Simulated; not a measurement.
# Simulated STM of V monolayer on Au(111), started ferromagnetic, part 2 of 2

Wanted: filled- and empty-state images of V monolayer on Au(111), started ferromagnetic.

Plane-wave DFT, PBE, built-in PAW (the session's first sound run).

So far, work function, upper face (eV): step 2 (relaxation) 4.50.

In doubt: warnings of the run leave room for a lower electronic state (steps 3, 4, 6), so energies may not be the lowest and differences between runs may mislead.

### 3. Band densities for the images (continued)

Band density in the ca plane at fractional y = 0.000, with atoms of Au and V within 0.2 Å of it.

Ten steps, logarithmic in the rise over the least value, from '0' (0.00 × 1e-1 Å⁻³) to '9' (9.49 × 1e-1 Å⁻³), each cell a mean:
```
00012222210000000000013579863210000000000000
00001111100000000011112356542100000000000000
10000000000111111112211234322100000000000000
10000000000111111123211223322100000000000000
10000000000111111112211234322100000000000000
00011111100000000011112356542100000000000000
00012222210000000000013579863210000000000000
00023333210000000000013589964210000000000000
00011221100000000001112468753110000000000000
10000000000011100112112345432100000000000000
10000000000111111123211233322100000000000000
10000000000111111123211223322100000000000000
10000000000011100112112345432100000000000000
00011221100000000001112468753100000000000000
00023333210000000000013689964210000000000000
```
Columns run along c (16.0 Å, from fractional 0.34 to 0.94 of the cell), rows up along a (5.8 Å). Atoms in or near the plane, at fractional coordinates: Au at (0.41, 0.00), Au at (0.41, 0.50), V at (0.68, 0.00), V at (0.68, 0.50).

By hand: a state at energy E under a flat barrier decays with κ = 0.512 √(barrier in eV) Å⁻¹. For the window at +0.1 V the mean barrier is 4.48 − (+0.05) = 4.43 eV, so κ = 1.08 Å⁻¹ for states at the zone centre; the fit gives 1.30 Å⁻¹. It is larger, as for states with momentum along the surface, which decay faster.

Over the biases and setpoints the corrugation runs from 0.0023 to 0.052 Å.

### 4. Another functional: hamiltonian.xc = "rpbe"

This step: plane-wave DFT, RPBE, built-in PAW; Tersoff-Hamann images, but for the change named below.

The geometry is kept and the functional is RPBE; other changes against the main runs: but for the change named below files.

input.yaml reads:

```yaml
crystal:
  lattice:
    - [5.7699913345, 0.0, 0.0]
    - [1.4424978336, 2.4984795376, 0.0]
    - [0.0, 0.0, 26.4223563932]
  atoms:
    - { symbol: Au, position: [0.33333333, 0.66666667, 0.3216972731] }
    - { symbol: Au, position: [0.83333333, 0.66666667, 0.3216972731] }
    - { symbol: Au, position: [0.0, 0.0, 0.4108486365] }
    - { symbol: Au, position: [0.5, 0.0, 0.4108486365] }
    - { symbol: Au, position: [0.1662268235, 0.3341096264, 0.5046651208] }
    - { symbol: Au, position: [0.6662268235, 0.3341096264, 0.5046651208] }
    - { symbol: Au, position: [0.3309291792, 0.6713415953, 0.5994050594] }
    - { symbol: Au, position: [0.8309291792, 0.6713415953, 0.5994050594] }
    - { symbol: V, position: [-0.0027962134, 0.0051440215, 0.6819157329], spin: 3.0 }
    - { symbol: V, position: [0.4972037866, 0.0051440215, 0.6819157329], spin: 3.0 }
magnetization:
  spin_polarized: true
kpoints:
  mp_grid: { grid: [12, 24, 1] }
hamiltonian:
  xc: rpbe
scf:
  occupations: { method: fermi_dirac, width: 0.05 }
  convergence: { dr2_threshold: 1.0e-09 }
  n_extra_bands: 22
efield:
  axis: 3
  dipole_correction: true
  ramp_position: 0.97
  ramp_width: 0.06
output:
  band_densities: [{ e_range: [-0.5, 0] }, { e_range: [0, 0.5] }]
  write_potential: true
  write_density: true
  volumetric_format: npy
```

Started as:

```sh
$ dft run input.yaml --threads 4 --pin off --max-ram 12288MiB --backend cpu --events-out ev --progress --plain --runs-dir out
```

The job ended after 10 min (4 threads of Intel Xeon Platinum 8375C at 2.90GHz (Ice Lake), shared host; peak memory 10 GiB; 40 min of CPU time).

This step gave:

| Item | Value |
| --- | --- |
| energy at zero smearing | -111138.0579 eV |
| total moment | 3.823 μB |
| work function, upper face | 4.359 eV |
| work function, lower face | 4.968 eV |
| dipole along the normal | 0.04850 e·Å |
| decay constant at -0.5 V | 1.191 Å⁻¹ |
| decay constant at +0.5 V | 1.232 Å⁻¹ |
| step between the vacuum levels | -0.6088 eV |

Tip height over the top atom over a1 and a2. Constant current at the density 2.635e-04 e/Å^3, sample bias -0.5 V.

Values in Å, 12 rows by 16 columns, each cell a mean:
```
3.009 3.007 3.001 2.994 2.990 2.992 2.998 3.005 3.009 3.007 3.001 2.994 2.990 2.992 2.998 3.005
3.007 3.007 3.000 2.991 2.984 2.984 2.991 3.000 3.007 3.007 3.000 2.991 2.984 2.984 2.991 3.000
3.005 3.007 3.001 2.991 2.980 2.978 2.984 2.994 3.005 3.007 3.001 2.991 2.980 2.978 2.984 2.994
3.001 3.007 3.004 2.994 2.981 2.976 2.979 2.989 3.001 3.007 3.004 2.994 2.981 2.976 2.979 2.989
3.000 3.007 3.007 2.999 2.986 2.978 2.978 2.986 3.000 3.007 3.007 2.999 2.986 2.978 2.978 2.986
2.999 3.008 3.010 3.005 2.993 2.984 2.981 2.986 2.999 3.008 3.010 3.005 2.993 2.984 2.981 2.986
2.999 3.008 3.012 3.010 3.001 2.993 2.988 2.990 2.999 3.008 3.012 3.010 3.001 2.993 2.988 2.990
3.001 3.008 3.013 3.013 3.007 3.000 2.995 2.995 3.001 3.008 3.013 3.013 3.007 3.000 2.995 2.995
3.004 3.008 3.012 3.013 3.010 3.006 3.002 3.001 3.004 3.008 3.012 3.013 3.010 3.006 3.002 3.001
3.007 3.008 3.009 3.010 3.009 3.008 3.007 3.006 3.007 3.008 3.009 3.010 3.009 3.008 3.007 3.006
3.009 3.008 3.006 3.005 3.005 3.006 3.007 3.009 3.009 3.008 3.006 3.005 3.005 3.006 3.007 3.009
3.010 3.007 3.003 2.999 2.998 3.000 3.005 3.008 3.010 3.007 3.003 2.999 2.998 3.000 3.005 3.008
```
Columns: a1 from 0 to 0.95; rows upwards: a2 from 0 to 0.95.

Tip height over the top atom over a1 and a2. Constant current at the density 2.855e-04 e/Å^3, sample bias -0.5 V, tip polarisation 0.4 along the up spin.

Ten even steps from '_' (2.958 Å) to '@' (3.042 Å):
```
@@@@##++--::::==##%%@@@@##++--::::==##%%
@@@@##++--::::--++%%@@@@##++--::::--++%%
%%%%##++--....::==##%%%%##++--....::==##
##%%##++--..__..--++##%%##++--..__..--++
**####++--..____::==**####++--..____::==
++****++--..____..--++****++--..____..--
==++**++--..______::==++**++--..______::
--++++++--::______::--++++++--::______::
--==++==--::..____::--==++==--::..____::
--========--::....::--========--::....::
--========----::::::--========----::::::
--==========----------==========--------
========================================
++++========++++****++++========++++****
**++++======++**####**++++======++**####
##**++======++**##%%##**++======++**##%%
%%##**======++##%%%%%%##**======++##%%%%
@@%%**++====++**%%@@@@%%**++====++**%%@@
@@%%##++----==**%%@@@@%%##++----==**%%@@
@@@@##++------++##@@@@@@##++------++##@@
```
Columns: a1 from 0 to 0.95; rows upwards: a2 from 0 to 0.95.

Tip height over the top atom over a1 and a2. Constant current at the density 3.258e-04 e/Å^3, sample bias +0.5 V.

Ten even steps from '0' (2.993 Å) to '9' (3.006 Å):
```
00356776310035677631
00356886420035688642
11357998631135799863
32357999643235799964
33357999863335799986
43356999864335699986
53356899975335689997
64446899976444689997
65446799986544679998
65445689876544568987
65445677776544567777
65444566666544456666
55444556665544455666
44444455444444445544
33444444333344444433
33444443323344444332
13345543211334554321
02345553200234555320
01356654200135665420
00356665300035666530
```
Columns: a1 from 0 to 0.95; rows upwards: a2 from 0 to 0.95.

Tip height over the top atom over a1 and a2. Constant current at the density 2.879e-04 e/Å^3, sample bias +0.5 V, tip polarisation 0.4 along the up spin.

Ten even steps from '0' (2.969 Å) to '9' (3.048 Å):
```
99752124689975212468
99753113579975311357
88753102468875310246
77753101357775310135
56653100245665310024
45542100134554210013
34432100023443210002
23332100012333210001
12222100011222210001
11111111111111111111
11111122221111112222
21101123332110112333
32101134443210113444
43101234554310123455
64211235666421123566
75311235787531123578
86421136788642113678
97531135899753113589
98642135799864213579
99742124799974212479
```
Columns: a1 from 0 to 0.95; rows upwards: a2 from 0 to 0.95.

Site moment by atom:

| atom | site moment (μB) |
| --- | --- |
| Au1 | 0.00 |
| Au2 | 0.00 |
| Au3 | 0.00 |
| Au4 | 0.00 |
| Au5 | 0.00 |
| Au6 | 0.00 |
| Au7 | 0.02 |
| Au8 | 0.02 |
| V9 | 1.50 |
| V10 | 1.50 |

The work function comes to 4.36 eV, -0.12 eV from the first level.

### 5. The same run with other settings

This step: plane-wave DFT, PBE, built-in PAW; Tersoff-Hamann images.

A run with a changed input: it repeats the earlier run that gave the images with kpoints.mp_grid.grid from [12, 24, 1] to [3, 6, 1]; its output block differs too.

input.yaml, as its differences from that of step 4:

```diff
@@ -19,5 +19,5 @@
 kpoints:
-  mp_grid: { grid: [12, 24, 1] }
+  mp_grid: { grid: [3, 6, 1] }
 hamiltonian:
-  xc: rpbe
+  xc: pbe
 scf:
```

The job ended after 4.7 min (4 threads; peak memory 2.3 GiB).

| quantity | this run | earlier run | difference |
| --- | --- | --- | --- |
| work function, upper face (eV) | 4.819 | 4.477 | 0.34 |
| work function, lower face (eV) | 5.075 | 5.154 | -0.079 |
| dipole along the normal (e·Å) | 0.02044 | 0.05392 | -0.033 |
| total moment (μB) | -1.36e-8 | 3.503 | -3.5 |
| decay constant at -0.5 V (Å⁻¹) | 1.152 | 1.204 | -0.052 |
| corrugation at -0.5 V, setpoint from 3 Å (Å) | 0.02276 | 0.04107 | -0.018 |
| corrugation at -0.5 V, setpoint from 3 Å, polarised tip (Å) | 0.2180 | 0.08427 | 0.13 |
| decay constant at +0.5 V (Å⁻¹) | 1.103 | 1.062 | 0.041 |
| corrugation at +0.5 V, setpoint from 3 Å (Å) | 0.05094 | 0.01060 | 0.040 |

What moves beyond 0.01 in its unit (for the dipole 0.5 % and 5e-5 e·Å, for corrugations under 0.1 Å a tenth of their size): total moment (-3.5 μB), dipole along the normal (-0.0335 e·Å), work function, upper face (+0.341 eV), corrugation at -0.5 V, setpoint from 3 Å, polarised tip (+0.134 Å) and corrugation at +0.5 V, setpoint from 3 Å (+0.0403 Å), among others.

The change shows in the results, which are not taken further.

### 6. Varying the input: scf.convergence.dr2_threshold = 1e-08

Another changed input: it repeats the earlier run that gave the images with scf.convergence.dr2_threshold from 1e-09 to 1e-08; its output block differs too.

input.yaml, as its differences from that of step 5:

```diff
@@ -19,3 +19,3 @@
 kpoints:
-  mp_grid: { grid: [3, 6, 1] }
+  mp_grid: { grid: [12, 24, 1] }
 hamiltonian:
@@ -24,3 +24,3 @@
   occupations: { method: fermi_dirac, width: 0.05 }
-  convergence: { dr2_threshold: 1.0e-09 }
+  convergence: { dr2_threshold: 1.0e-08 }
   n_extra_bands: 22
```

It took 12 min on 4 threads; peak memory 10 GiB.

Numbers from this step:

| Quantity | Value |
| --- | --- |
| energy at zero smearing | -111015.6834 eV |
| total moment | 3.503 μB |
| work function, upper face | 4.477 eV |
| work function, lower face | 5.155 eV |
| dipole along the normal | 0.05403 e·Å |
| decay constant at -0.5 V | 1.204 Å⁻¹ |
| decay constant at +0.5 V | 1.062 Å⁻¹ |
| step between the vacuum levels | -0.6782 eV |

Tip height over the top atom over a1 and a2. Constant current at the density 2.780e-04 e/Å^3, sample bias -0.5 V.

Values in Å, 12 rows by 16 columns, each cell a mean:
```
3.013 3.011 3.003 2.994 2.989 2.991 2.999 3.008 3.013 3.011 3.003 2.994 2.989 2.991 2.999 3.008
3.011 3.010 3.003 2.992 2.983 2.983 2.991 3.002 3.011 3.010 3.003 2.992 2.983 2.983 2.991 3.002
3.007 3.009 3.003 2.992 2.980 2.977 2.984 2.995 3.007 3.009 3.003 2.992 2.980 2.977 2.984 2.995
3.002 3.008 3.005 2.994 2.980 2.974 2.978 2.989 3.002 3.008 3.005 2.994 2.980 2.974 2.978 2.989
2.999 3.006 3.006 2.999 2.985 2.977 2.977 2.985 2.999 3.006 3.006 2.999 2.985 2.977 2.977 2.985
2.998 3.006 3.008 3.003 2.992 2.983 2.980 2.985 2.998 3.006 3.008 3.003 2.992 2.983 2.980 2.985
2.998 3.005 3.009 3.007 2.999 2.992 2.988 2.990 2.998 3.005 3.009 3.007 2.999 2.992 2.988 2.990
3.000 3.006 3.009 3.009 3.005 2.999 2.996 2.996 3.000 3.006 3.009 3.009 3.005 2.999 2.996 2.996
3.004 3.007 3.009 3.009 3.008 3.005 3.003 3.002 3.004 3.007 3.009 3.009 3.008 3.005 3.003 3.002
3.009 3.008 3.008 3.007 3.007 3.008 3.008 3.009 3.009 3.008 3.008 3.007 3.007 3.008 3.008 3.009
3.012 3.010 3.006 3.003 3.003 3.005 3.009 3.012 3.012 3.010 3.006 3.003 3.003 3.005 3.009 3.012
3.014 3.010 3.004 2.998 2.996 3.000 3.006 3.012 3.014 3.010 3.004 2.998 2.996 3.000 3.006 3.012
```
Columns: a1 from 0 to 0.95; rows upwards: a2 from 0 to 0.95.

Tip height over the top atom over a1 and a2. Constant current at the density 3.181e-04 e/Å^3, sample bias -0.5 V, tip polarisation 0.4 along the up spin.

Values in Å, 12 rows by 16 columns, each cell a mean:
```
3.038 3.032 3.013 2.991 2.978 2.985 3.005 3.026 3.038 3.032 3.013 2.991 2.978 2.985 3.005 3.026
3.030 3.029 3.013 2.991 2.971 2.973 2.990 3.013 3.030 3.029 3.013 2.991 2.971 2.973 2.990 3.013
3.019 3.023 3.012 2.990 2.967 2.963 2.976 2.998 3.019 3.023 3.012 2.990 2.967 2.963 2.976 2.998
3.004 3.013 3.008 2.992 2.968 2.959 2.965 2.982 3.004 3.013 3.008 2.992 2.968 2.959 2.965 2.982
2.994 3.004 3.003 2.993 2.974 2.962 2.963 2.974 2.994 3.004 3.003 2.993 2.974 2.962 2.963 2.974
2.988 2.997 3.000 2.994 2.981 2.971 2.969 2.975 2.988 2.997 3.000 2.994 2.981 2.971 2.969 2.975
2.990 2.995 2.997 2.996 2.990 2.986 2.983 2.984 2.990 2.995 2.997 2.996 2.990 2.986 2.983 2.984
2.998 2.997 2.997 2.997 2.997 2.997 2.998 2.998 2.998 2.997 2.997 2.997 2.997 2.997 2.998 2.998
3.010 3.004 2.999 2.997 3.000 3.006 3.012 3.014 3.010 3.004 2.999 2.997 3.000 3.006 3.012 3.014
3.024 3.014 3.002 2.995 2.999 3.010 3.021 3.028 3.024 3.014 3.002 2.995 2.999 3.010 3.021 3.028
3.034 3.023 3.007 2.994 2.995 3.007 3.023 3.034 3.034 3.023 3.007 2.994 2.995 3.007 3.023 3.034
3.039 3.029 3.010 2.993 2.987 2.999 3.018 3.034 3.039 3.029 3.010 2.993 2.987 2.999 3.018 3.034
```
Columns: a1 from 0 to 0.95; rows upwards: a2 from 0 to 0.95.

Tip height over the top atom over a1 and a2. Constant current at the density 7.370e-04 e/Å^3, sample bias +0.5 V.

Ten even steps from '_' (2.994 Å) to '@' (3.005 Å):
```
@@@@%%##++====**%%@@@@@@%%##++====**%%@@
@@@@@@##**++++**##@@@@@@@@##**++++**##@@
@@@@%%##**++++**##%%@@@@%%##**++++**##%%
%%%%%%##**++++++**##%%%%%%##**++++++**##
########**++++++****########**++++++****
********++++++++++++********++++++++++++
++======++++++++++++++======++++++++++++
==------====++++++====------====++++++==
--::::::--==++++++==--::::::--==++++++==
--......::--++++++==--......::--++++++==
--..____..::==****++--..____..::==****++
==::______::==******==::______::==******
++::______..==**####++::______..==**####
**--..____..==**%%%%**--..____..==**%%%%
##++::____..==**%%%%##++::____..==**%%%%
%%**--..__..==**%%@@%%**--..__..==**%%@@
@@##++::..::==**@@@@@@##++::..::==**@@@@
@@%%**==::::==**@@@@@@%%**==::::==**@@@@
@@@@##++----==**%%@@@@@@##++----==**%%@@
@@@@%%**==--==**%%@@@@@@%%**==--==**%%@@
```
Columns: a1 from 0 to 0.95; rows upwards: a2 from 0 to 0.95.

Tip height over the top atom over a1 and a2. Constant current at the density 5.399e-04 e/Å^3, sample bias +0.5 V, tip polarisation 0.4 along the up spin.

Values in Å, 12 rows by 16 columns, each cell a mean:
```
3.034 3.029 3.015 2.997 2.986 2.992 3.008 3.025 3.034 3.029 3.015 2.997 2.986 2.992 3.008 3.025
3.027 3.026 3.015 2.999 2.986 2.987 2.999 3.015 3.027 3.026 3.015 2.999 2.986 2.987 2.999 3.015
3.016 3.019 3.012 2.999 2.985 2.982 2.989 3.003 3.016 3.019 3.012 2.999 2.985 2.982 2.989 3.003
3.002 3.007 3.004 2.996 2.985 2.980 2.983 2.991 3.002 3.007 3.004 2.996 2.985 2.980 2.983 2.991
2.992 2.996 2.995 2.992 2.985 2.981 2.982 2.986 2.992 2.996 2.995 2.992 2.985 2.981 2.982 2.986
2.986 2.987 2.987 2.987 2.986 2.985 2.985 2.986 2.986 2.987 2.987 2.987 2.986 2.985 2.985 2.986
2.988 2.984 2.981 2.982 2.987 2.992 2.994 2.993 2.988 2.984 2.981 2.982 2.987 2.992 2.994 2.993
2.997 2.987 2.981 2.980 2.988 2.998 3.004 3.004 2.997 2.987 2.981 2.980 2.988 2.998 3.004 3.004
3.008 2.996 2.984 2.981 2.989 3.002 3.013 3.016 3.008 2.996 2.984 2.981 2.989 3.002 3.013 3.016
3.022 3.008 2.993 2.984 2.989 3.004 3.019 3.026 3.022 3.008 2.993 2.984 2.989 3.004 3.019 3.026
3.031 3.018 3.001 2.988 2.989 3.003 3.020 3.031 3.031 3.018 3.001 2.988 2.989 3.003 3.020 3.031
3.035 3.026 3.009 2.993 2.987 2.999 3.016 3.031 3.035 3.026 3.009 2.993 2.987 2.999 3.016 3.031
```
Columns: a1 from 0 to 0.95; rows upwards: a2 from 0 to 0.95.

```csv
quantity,this run,earlier run,difference
"work function, upper face (eV)",4.477,4.477,-7.8e-4
"work function, lower face (eV)",5.155,5.154,6.5e-4
dipole along the normal (e·Å),0.05403,0.05392,1.1e-4
total moment (μB),3.503,3.503,-3.1e-5
decay constant at -0.5 V (Å⁻¹),1.204,1.204,-3.9e-7
"corrugation at -0.5 V, setpoint from 3 Å (Å)",0.04107,0.04107,-1.9e-6
"corrugation at -0.5 V, setpoint from 3 Å, polarised tip (Å)",0.08427,0.08427,-1.5e-6
decay constant at +0.5 V (Å⁻¹),1.062,1.062,9.6e-7
"corrugation at +0.5 V, setpoint from 3 Å (Å)",0.01060,0.01060,7.8e-7
```

Nothing in the table moves by 0.01 in its unit (for the dipole 0.5 % and 5e-5 e·Å).

### 7. What came out

| Quantity | Value |
| --- | --- |
| work function | 4.48 eV |
| filled states, sample bias -0.1 V, setpoint the mean density at 3 Å | corrugation 0.040 Å, highest over V |
| filled states, sample bias -0.1 V, setpoint the mean density at 5 Å | corrugation 0.0034 Å, too flat to name a site |
| filled states, sample bias -0.5 V, setpoint the mean density at 3 Å | corrugation 0.041 Å, highest over V |
| filled states, sample bias -0.5 V, setpoint the mean density at 5 Å | corrugation 0.0042 Å, too flat to name a site |
| filled states, sample bias -1 V, setpoint the mean density at 3 Å | corrugation 0.011 Å, highest 1.6 Å off the nearest upper atom (V) |
| filled states, sample bias -1 V, setpoint the mean density at 5 Å | corrugation 0.0038 Å, too flat to name a site |
| empty states, sample bias +0.1 V, setpoint the mean density at 3 Å | corrugation 0.052 Å, highest over Au |
| empty states, sample bias +0.1 V, setpoint the mean density at 5 Å | corrugation 0.019 Å, highest over Au |
| empty states, sample bias +0.5 V, setpoint the mean density at 3 Å | corrugation 0.011 Å, highest over V |
| empty states, sample bias +0.5 V, setpoint the mean density at 5 Å | corrugation 0.0033 Å, too flat to name a site |
| empty states, sample bias +1 V, setpoint the mean density at 3 Å | corrugation 0.019 Å, highest over V |
| empty states, sample bias +1 V, setpoint the mean density at 5 Å | corrugation 0.0023 Å, too flat to name a site |

**Reading.** The bright spots lie over V or, by bias and height, over a site between the upper atoms in the filled states and over Au or, by bias and height, over V in the empty states, with corrugations from 0.0023 to 0.052 Å. Between 3 and 5 Å the density falls as exp(−2κz) with κ from 1.05 to 1.30 Å⁻¹, so the current drops by a factor of 8.2 to 13 per ångström. A spin-polarised tip changes the corrugation; over all biases run the largest change is from 0.011 to 0.058 Å. Windows of 0.1 eV or less hold few states of the mesh, so their images are sensitive to sampling. The Tersoff-Hamann model takes an s-wave tip and leaves out forces between tip and sample. The in-plane cell was held at the value typed in, not relaxed. The program found another magnetic order that lies lower in at least one run, so the order shown is not the ground state. Spin-orbit coupling is left out, which matters for the bands of elements this heavy. The program flags that a lower electronic or magnetic state may exist in some of these runs, so differences between them are in doubt.

[Logs are printed without paths, hosts, clocks, repeated set-up lines and the standing remarks that a program may print on its own settings, such as how far it seeks lower states.]

[Hosts, paths, dates, database ids (printed as entryN), source tags and the programs' standing remarks are cut or masked in the printed files.]
